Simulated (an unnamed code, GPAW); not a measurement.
# 1T-PbCl2 under honeycomb PAs, AB: simulated STM images, part 2 of 3

Wanted: filled- and empty-state images of 1T-PbCl2 under honeycomb PAs, AB, with its work function.

GPAW 26.7.0 and the unnamed code; unnamed-code plane waves; layer without images along its normal, relaxation of atoms and in-plane cell, with D3(BJ) dispersion (the session's first sound run).

So far. Step 2 (Relaxing the atoms): The relaxation lowered the energy of the cell by 4.19 eV.

### Step 3. Plane waves, PBE

The work function is the vacuum plateau of the electrostatic potential less the Fermi level; a dipole layer lets the two faces have plateaus of their own.

This step: GPAW, PAW setups; slab in vacuum (GPAW 26.7.0).

The cell differs from the one that the last finished run ended in (c 38.329 → 25.965 Å).

File run.py:

```python
import json
import numpy as np
from ase import Atoms
from ase.dft.stm import STM
from gpaw import GPAW, PW

slab = Atoms(
    ['Cl', 'Pb', 'Cl', 'As', 'P'],
    positions=[
        [1.86431, 1.07636, 9.00000],
        [-0.00000, -0.00000, 10.87518],
        [-0.00000, 2.15273, 12.75486],
        [-0.00000, -0.00000, 15.71451],
        [1.86431, 1.07636, 16.96507]],
    cell=[[3.72863, 0.0, -0.0], [-1.86431, 3.22909, -0.0], [-0.0, -0.0, 25.9651]],
    pbc=[True, True, False])

slab.calc = GPAW(mode=PW(400), xc='PBE', kpts={'size': (9, 9, 1), 'gamma': True},
                 occupations={'name': 'fermi-dirac', 'width': 0.05}, nbands='200%',
                 convergence={'density': 1e-05}, maxiter=200,
                 poissonsolver={'dipolelayer': 'xy'},
                 symmetry={'tolerance': 1e-3}, txt='slab.txt')
result = {}
energy = slab.get_potential_energy()
fermi = slab.calc.get_fermi_level()
v = slab.calc.get_electrostatic_potential().mean((0, 1)) - fermi
n = slab.calc.get_pseudo_density().mean((0, 1))
L = slab.cell[2, 2]
z = np.arange(len(v)) * L / len(v)
low, high = slab.positions[:, 2].min(), slab.positions[:, 2].max()
below, above = np.interp([low - 6.8, high + 6.8], z, v)
slopes = [np.interp(x, z, np.gradient(v, z)) for x in (low - 6.8, high + 6.8)]
eps = np.array([[slab.calc.get_eigenvalues(k, s) for k in range(len(slab.calc.get_ibz_k_points()))]
                for s in range(slab.calc.get_number_of_spins())]) - fermi
top, bottom = eps[eps < 0].max(), eps[eps > 0].min()
dipole = slab.get_dipole_moment()[2]
print(f'energy {energy:.4f} eV, Fermi level {fermi:.4f} eV, dipole {dipole:.5f} e A')
print(f'potential 6.8 A off the faces, from the Fermi level: lower {below:.4f} eV, upper {above:.4f} eV')
print(f'slope of the potential there: lower {slopes[0]:.5f}, upper {slopes[1]:.5f} eV/A')
print(f'nearest levels on the mesh: {top:.4f} and {bottom:.4f} eV')
print('magnetic moment', round(slab.get_magnetic_moment(), 3))
result.update(energy=energy, fermi=fermi, dipole=dipole, below=below, above=above, slopes=slopes, edges=[top, bottom],
              z=z.tolist(), v=v.tolist(), n=n.tolist(), positions=slab.positions.tolist(),
              forces=slab.get_forces(apply_constraint=False).tolist(), moments=slab.get_magnetic_moments().tolist())

# Images need the states of the whole zone, up to time reversal
slab.calc = slab.calc.fixed_density(symmetry={'point_group': False}, txt='states.txt',
                                    convergence={'bands': 'CBM+1.8'})
stm = STM(slab)
result['stm'] = []
for bias in [-2.0, -1.0, 1.5]:
    height = high + 3.0
    current = stm.get_averaged_current(bias, height)
    x, y, h = stm.scan(bias, current)
    i, f = divmod(height / L * stm.ldos.shape[2], 1)
    I = abs((1 - f) * stm.ldos[:, :, int(i)] + f * stm.ldos[:, :, int(i) + 1])
    print(f'bias {bias} V: mean current at 3.0 A {current:.4e}, corrugation {np.ptp(h):.4f} A')
    result['stm'].append(dict(bias=bias, current=current, h=(h - high).tolist(), I=I.tolist()))
json.dump(result, open('result.json', 'w'))
```

Command:

```sh
OMP_NUM_THREADS=1 OPENBLAS_NUM_THREADS=1 python run.py
```

Numbers of over 12 decimals in the logs are rounded to 6 here.

The program printed:

```text
energy -19.7009 eV, Fermi level -0.9172 eV, dipole -0.03734 e A
potential 6.8 A off the faces, from the Fermi level: lower 4.8353 eV, upper 5.3969 eV
slope of the potential there: lower -0.00004, upper -0.00000 eV/A
nearest levels on the mesh: -0.2748 and 0.2667 eV
magnetic moment 0.0
bias -2.0 V: mean current at 3.0 A 1.3675e-04, corrugation 0.6106 A
bias -1.0 V: mean current at 3.0 A 1.0288e-04, corrugation 0.4365 A
bias 1.5 V: mean current at 3.0 A 4.2549e-05, corrugation 0.2588 A
```

Numbers from this step:

| Property | Result |
| --- | --- |
| dipole along the normal | -0.03734 e·Å |
| levels nearest the Fermi level on the mesh | -0.2748, 0.2667 eV from the Fermi level |
| upper work function | 5.397 eV |
| lower work function | 4.835 eV |
| corrugation -2 | 0.6106 Å |
| corrugation -1 | 0.4365 Å |
| corrugation 1.5 | 0.2588 Å |
| upper ionisation energy | 5.672 eV |

The electrostatic potential energy of an electron (without an applied field's), less the Fermi level, planar mean oscillates, so the rows of the table below give means over windows of 2.27 Å about each position, cut where the curve ends. Its maxima inside the range that stand out by 2 % of the span (Å: eV): 9.7: -2.01, 12.0: -2.00, 14.1: 3.97, 16.3: -7.16. Its minima: 9.0: -13.0, 10.9: -20.5, 12.8: -13.0, 15.8: -13.1, 16.9: -11.6.

The electrostatic potential energy of an electron (without an applied field's), less the Fermi level, planar mean by z; means over each step:

```
z (Å)  electrostatic potential energy of an electron (without an applied field's), less the Fermi level, planar mean (eV)
 1.14                                                                                                                4.86
 3.41                                                                                                                4.84
 5.68                                                                                                                4.83
 7.95                                                                                                               0.494
10.22                                                                                                               -10.3
12.49                                                                                                               -5.38
14.76                                                                                                               -1.48
17.03                                                                                                               -5.66
19.30                                                                                                                5.19
21.57                                                                                                                5.40
23.84                                                                                                                5.40
```

Table of pseudo valence density, planar mean by z:

```
z (Å)  pseudo valence density, planar mean (e/Å³)
  6.0                                      9.7e-5
  6.5                                      5.0e-4
  7.0                                     0.00281
  7.5                                      0.0155
  8.0                                      0.0812
  8.5                                       0.306
  9.0                                       0.381
  9.5                                       0.360
 10.0                                       0.269
 10.5                                       0.630
 11.0                                       0.952
 11.5                                       0.368
 12.0                                       0.277
 12.5                                       0.403
 13.0                                       0.386
 13.5                                       0.186
 14.0                                      0.0533
 14.5                                      0.0635
 15.0                                       0.180
 15.5                                       0.191
 16.0                                       0.293
 16.5                                       0.358
 17.0                                       0.244
 17.5                                       0.208
 18.0                                      0.0841
 18.5                                      0.0225
 19.0                                     0.00534
 19.5                                     0.00129
 20.0                                      3.3e-4
 20.5                                      8.5e-5
```

Tip height over the top atom over a1 and a2. Sample bias -2 V, constant current at the mean current 3.0 Å over the top atom.

Ten even steps from '0' (2.63 Å) to '9' (3.24 Å):
```
001234555555432100
112234444444322111
222333333333322222
333333333333333444
444332222334445555
554332223345566666
654332233456777777
654332334567888887
754333345778899887
654333456789999987
654334567899999987
543334578899999887
432234678999999876
322235678999998765
211245678899887654
101245678888876542
001245677777765421
001234566766543210
```
Columns: a1 from 0 to 0.944; rows upwards: a2 from 0 to 0.944.

Local density of states summed over the bias window over a1 and a2. Sample bias -2 V, constant height 3.0 Å over the top atom.

Ten even steps from '0' (0.68 × 1e-4 arbitrary) to '9' (2.77 × 1e-4 arbitrary):
```
000012223322210000
000111222221110000
001111111111110000
111111111111111111
221111001111222222
322110001122333333
322110011223445544
432111112345566655
432111123456777765
422111224568898865
321111235689999865
321112345789998754
211112346799997643
100012356789876532
000012356788765321
000012345666543210
000012345555432100
000012334443321000
```
Columns: a1 from 0 to 0.944; rows upwards: a2 from 0 to 0.944.

Tip height over the top atom over a1 and a2. Sample bias -1 V, constant current at the mean current 3.0 Å over the top atom.

Ten even steps from '0' (2.77 Å) to '9' (3.20 Å):
```
001233445544332100
111223333333221111
222222222222222222
332222222222233333
433221111223344444
543221112234556665
543221122345677776
653221223567788877
653222235678888887
643222346788999887
543223457889999887
532223567899999876
432234578899998875
321234678899988764
211234678888887643
101234677888776432
001234567777654321
001234556665543210
```
Columns: a1 from 0 to 0.944; rows upwards: a2 from 0 to 0.944.

Local density of states summed over the bias window over a1 and a2. Sample bias -1 V, constant height 3.0 Å over the top atom.

Ten even steps from '0' (0.66 × 1e-4 arbitrary) to '9' (1.81 × 1e-4 arbitrary):
```
000011223322110000
000011122211100000
000111111111100000
111110000011111111
211100000011122222
321100000112333333
322100001223445544
432100012345566655
432100123456777765
421111124568898865
321111235689999865
311111345789998754
210012346799997643
100012356789876532
000012356788765321
000012345666543210
000012345555432100
000012334443321000
```
Columns: a1 from 0 to 0.944; rows upwards: a2 from 0 to 0.944.

Tip height over the top atom over a1 and a2. Sample bias 1.5 V, constant current at the mean current 3.0 Å over the top atom.

Values in Å, 12 rows by 16 columns, each cell a mean:
```
2.86 2.87 2.90 2.93 2.96 3.00 3.02 3.03 3.03 3.01 2.99 2.95 2.92 2.89 2.87 2.85
2.89 2.91 2.93 2.95 2.98 3.00 3.01 3.02 3.01 2.99 2.97 2.94 2.92 2.90 2.89 2.88
2.94 2.95 2.97 2.99 3.00 3.01 3.01 3.01 3.00 2.99 2.97 2.96 2.94 2.94 2.93 2.93
2.99 2.99 3.00 3.01 3.01 3.01 3.01 3.01 3.01 3.00 3.00 2.99 2.98 2.98 2.98 2.98
3.03 3.02 3.02 3.01 3.01 3.01 3.01 3.02 3.02 3.03 3.03 3.04 3.04 3.04 3.04 3.03
3.04 3.03 3.02 3.01 3.01 3.01 3.02 3.03 3.04 3.05 3.06 3.07 3.07 3.07 3.06 3.05
3.03 3.01 3.00 2.99 2.99 3.00 3.02 3.04 3.06 3.08 3.09 3.09 3.09 3.08 3.07 3.05
3.01 2.98 2.96 2.96 2.97 2.99 3.02 3.05 3.07 3.09 3.09 3.10 3.09 3.08 3.06 3.04
2.95 2.93 2.92 2.93 2.95 2.99 3.02 3.05 3.08 3.09 3.09 3.09 3.07 3.05 3.02 2.99
2.91 2.89 2.90 2.91 2.94 2.98 3.02 3.05 3.07 3.08 3.08 3.07 3.05 3.01 2.98 2.94
2.86 2.86 2.88 2.90 2.94 2.98 3.02 3.05 3.06 3.06 3.05 3.03 3.00 2.96 2.92 2.89
2.84 2.85 2.88 2.91 2.95 2.99 3.02 3.04 3.05 3.04 3.02 3.00 2.96 2.92 2.88 2.86
```
Columns: a1 from 0 to 0.944; rows upwards: a2 from 0 to 0.944.

Local density of states summed over the bias window over a1 and a2. Sample bias 1.5 V, constant height 3.0 Å over the top atom.

Values in units of 1e-5 arbitrary, 12 rows by 16 columns, each cell a mean:
```
3.2 3.3 3.5 3.7 4.0 4.2 4.4 4.5 4.5 4.4 4.2 3.9 3.7 3.4 3.3 3.2
3.4 3.5 3.7 3.9 4.1 4.3 4.4 4.4 4.3 4.2 4.0 3.8 3.6 3.5 3.4 3.3
3.8 3.9 4.0 4.2 4.3 4.3 4.4 4.3 4.3 4.2 4.0 3.9 3.8 3.8 3.7 3.7
4.2 4.2 4.3 4.3 4.3 4.4 4.4 4.3 4.3 4.3 4.2 4.2 4.1 4.1 4.1 4.1
4.5 4.5 4.4 4.4 4.4 4.4 4.4 4.4 4.5 4.5 4.6 4.6 4.6 4.6 4.6 4.6
4.6 4.5 4.4 4.3 4.3 4.3 4.4 4.5 4.6 4.8 4.9 4.9 4.9 4.9 4.9 4.8
4.6 4.4 4.2 4.1 4.2 4.3 4.4 4.6 4.8 5.0 5.2 5.2 5.2 5.1 5.0 4.8
4.3 4.1 4.0 4.0 4.0 4.2 4.4 4.7 5.0 5.2 5.3 5.3 5.2 5.1 4.8 4.6
3.9 3.7 3.7 3.7 3.9 4.1 4.4 4.7 5.0 5.2 5.3 5.2 5.0 4.8 4.5 4.2
3.5 3.4 3.4 3.6 3.8 4.1 4.4 4.7 5.0 5.1 5.1 5.0 4.7 4.4 4.1 3.8
3.2 3.2 3.3 3.5 3.8 4.1 4.4 4.7 4.9 4.9 4.8 4.6 4.3 3.9 3.6 3.4
3.1 3.2 3.3 3.6 3.8 4.2 4.4 4.6 4.7 4.7 4.5 4.2 3.9 3.6 3.4 3.2
```
Columns: a1 from 0 to 0.944; rows upwards: a2 from 0 to 0.944.

Force by atom:

```
atom  x (eV/Å)  y (eV/Å)  z (eV/Å)   size
 Cl1     0.000     0.000    -0.050  0.050
 Pb2     0.000     0.000    -0.051  0.051
 Cl3     0.000     0.000    -0.032  0.032
 As4     0.000     0.000     0.027  0.027
  P5     0.000     0.000     0.106  0.106
```

The layer is gapped, so the Fermi level lies somewhere inside the gap, set by smearing and numerics, and these work functions are no property of the material; the band edges below the vacuum level are. The potential is flat to 4.3e-5 eV/Å where it is read, so the vacuum is wide enough. The geometry is the other program's minimum (found with a dispersion term); here the largest force on a free atom is 0.11 eV/Å.

### Step 4. A second plane-wave code

A second program with its own datasets checks the number independently.

This step: unnamed-code plane waves; slab in vacuum with a dipole correction (unnamed code).

File input.yaml:

```yaml
crystal:
  lattice:
    - [3.7286295564, 0.0, 0.0]
    - [-1.8643147782, 3.2290879172, 0.0]
    - [0.0, 0.0, 38.3286225753]
  atoms:
    - { symbol: Cl, position: [0.6666666667, 0.3333333333, 0.220412188] }
    - { symbol: Pb, position: [0.0, 0.0, 0.2693358603] }
    - { symbol: Cl, position: [0.3333333333, 0.6666666667, 0.3183771468] }
    - { symbol: As, position: [0.0, 0.0, 0.3955947706] }
    - { symbol: P, position: [0.6666666667, 0.3333333333, 0.428222048] }
kpoints:
  mp_grid: { grid: [9, 9, 1] }
hamiltonian:
  xc: pbe
scf:
  occupations: { method: fermi_dirac, width: 0.05 }
efield:
  axis: 3
  dipole_correction: true
  ramp_width: 0.05
output:
  forces: true
  band_densities:
    - { e_range: [-2.0, 0] }
    - { e_range: [-1.0, 0] }
    - { e_range: [0, 1.5] }
  write_potential: true
  write_density: true
  volumetric_format: npy
```

Command:

```sh
dft run input.yaml --threads 4 --pin off --max-ram 8192MiB --backend cpu --events-out ev --progress --plain --runs-dir out
```

The program printed:

```text
[...]
Crystal: 5 atoms, lattice volume = 461.479 Å³
Basis set: ecut = 420 eV, 9045 PW (Γ), exchange–correlation on 50×50×540 points (8 copies of the dense FFT grid, shifted against one another)
Bands: 29, of which v1, the nominal top of the filled ones, is band 24 counted from 1 (23 counted from 0)
Symmetry: 6 space group operations
[...]
k-points: 12 of 81 (time reversal used)
[...]
SCF iter   1: F=—  HF=-19679.693279 eV  |F-HF|=—  |Δ(HF+E_count)|=         —  Δρ=1.30e-3  dr2=1.75e-1  ethr=1.77e-3  p=0.068 e·Å  D=2.65e-2 V/Å  ΔV_dip=-1.02 eV  dr2_dipole=5.41e-2  V_vac-E_F(+/−)=4.93/5.95 eV  ⟨swp⟩=11.3  Hψ=2093  notcnv=0
efield: sawtooth ramp at fractional position 0.7993 (placed from the atoms, in the widest stretch of the axis that holds none; the zero of the levels goes with the place), width 0.0500; the density the first Hamiltonian is built on has a dipole p = 0.068 e·Å; the dipole correction subtracts the counter field D = 2.65e-2 V/Å, which shifts the + side's vacuum level by -1.02 eV against the − side's; the planar-averaged density in the ramp window peaks in size at 4.8e-7 e/Å³
[...]
SCF iter   2: F=—  HF=-19679.697224 eV  |F-HF|=—  |Δ(HF+E_count)|=   3.95e-3  Δρ=3.24e-3  dr2=4.10e-1  ethr=3.64e-4  p=-0.084 e·Å  D=-3.28e-2 V/Å  ΔV_dip=1.26 eV  dr2_dipole=9.65e-2  V_vac-E_F(+/−)=5.77/4.51 eV  ⟨swp⟩=3.8  Hψ=663  notcnv=0  defer=3
[...]
SCF iter  10: F=-19679.652792 eV  HF=-19679.652792 eV  |F-HF|=2.79e-8  |Δ(HF+E_count)|=   1.48e-8  Δρ=1.38e-6  dr2=4.29e-8  ethr=2.08e-10  p=-0.038 e·Å  D=-1.51e-2 V/Å  ΔV_dip=0.58 eV  dr2_dipole=8.73e-9  V_vac-E_F(+/−)=5.40/4.82 eV  ⟨swp⟩=12.3  Hψ=3080  notcnv=0
SCF 1 converged in 10 iterations: F = -19679.652792 eV  dr2 = 4.29e-8
[...]
NSCF: frozen V_eff on 4 k-points
efield: sawtooth ramp at fractional position 0.7993 (kept from the solve that this one continues, or follows in the run), width 0.0500; the density the first Hamiltonian is built on has a dipole p = -0.038 e·Å; the dipole correction subtracts the counter field D = -1.51e-2 V/Å, which shifts the + side's vacuum level by +0.58 eV against the − side's; the planar-averaged density in the ramp window peaks in size at 2.1e-7 e/Å³
SCF converged after 10 iterations
Free energy (F): -19679.652792 eV
[...]
Internal energy: -19679.652294 eV  (E = F + TS)
E sigma→0 (E₀):  -19679.652543 eV
Entropy (-TS):   -0.000497 eV (-0.099 meV/atom)
Fermi energy:    -1.750630 eV
Dipole field:    D = -0.014989 V/Å  (p = -0.038225 e·Å, saw-weighted, corrected)
Work function:   Φ+ = 5.4000 eV   Φ− = 4.8256 eV
Levels:          The Fermi level and band energies are counted from a zero that moves with the ramp; work functions are not
[...]
--- Forces (eV/Å), atoms counted from 1 ---
  atom   1  Cl     0.00000000    -0.00000000    -0.06313763
  atom   2  Pb     0.00000000    -0.00000000    -0.04955210
  atom   3  Cl     0.00000000     0.00000000    -0.02157946
  atom   4  As    -0.00000000     0.00000000     0.07411372
  atom   5  P      0.00000000     0.00000000     0.06018853
  max |Σ_I F_I| component: 3.31e-5 eV/Å
--- Band table (eV; the first three rows and the last of 12) ---
  k-point 0: bands = [... 20 lower, -4.5616, -3.1512, -3.1512, -2.0480, -1.2238, -0.1908, 0.5632, 0.5632, ... 1 higher]
  k-point 1: bands = [... 20 lower, -4.4311, -4.0697, -3.4162, -2.0296, -0.4751, 0.1435, 0.6013, 0.8985, ... 1 higher]
  k-point 2: bands = [... 20 lower, -5.1999, -4.2694, -3.9368, -2.2430, -0.6832, -0.0801, 0.8127, 1.4818, ... 1 higher]
  k-point 11: bands = [... 20 lower, -6.0560, -4.8057, -3.9654, -3.9400, -0.8936, -0.7987, 0.3674, 1.7077, ... 1 higher]
--- Band densities, each state counted as filled ---
  window                                       electrons  max residual (eV)  cut levels
  e_range: [-2, 0]                              2.148148             3.5e-9           0
  e_range: [-1, 0]                              0.765432             3.1e-9           0
  e_range: [0, 1.5]                             2.493827             1.1e-4           0
```

The job ended after 6 s (4 threads; peak memory 0.88 GiB).

Reading the cycles: dr2 is the Hartree energy of the density residual (eV), the measure of convergence; HF is the Harris–Foulkes estimate of the energy, which meets the free energy F at convergence.

Numbers from this step:

| Property | Result |
| --- | --- |
| free energy | -19679.6528 eV |
| gap by band count | 0.5499 eV |
| upper work function | 5.400 eV |
| lower work function | 4.826 eV |
| dipole along the normal | -0.03823 e·Å |
| dipole field | -0.01499 V/Å |
| vacuum level above | 3.649 eV |
| vacuum level below | 3.075 eV |
| corrugation e range -2 0 3 | 0.5972 Å |
| decay e range -2 0 | 1.280 Å⁻¹ |
| apparent barrier e range -2 0 | 6.238 eV, hbar² kappa² / 2m (holds the in-plane momentum too) |
| corrugation e range -1 0 3 | 0.4279 Å |
| decay e range -1 0 | 1.230 Å⁻¹ |
| apparent barrier e range -1 0 | 5.767 eV, hbar² kappa² / 2m (holds the in-plane momentum too) |
| corrugation e range 0 1.5 3 | 0.2549 Å |
| decay e range 0 1.5 | 1.133 Å⁻¹ |

(Continued in part 3 of 3.)

[Logs are printed without paths, hosts, clocks, repeated set-up lines and the standing remarks that a program may print on its own settings, such as how far it seeks lower states.]

[Hosts, paths, dates, database ids (printed as entryN), source tags and the programs' standing remarks are cut or masked in the printed files.]
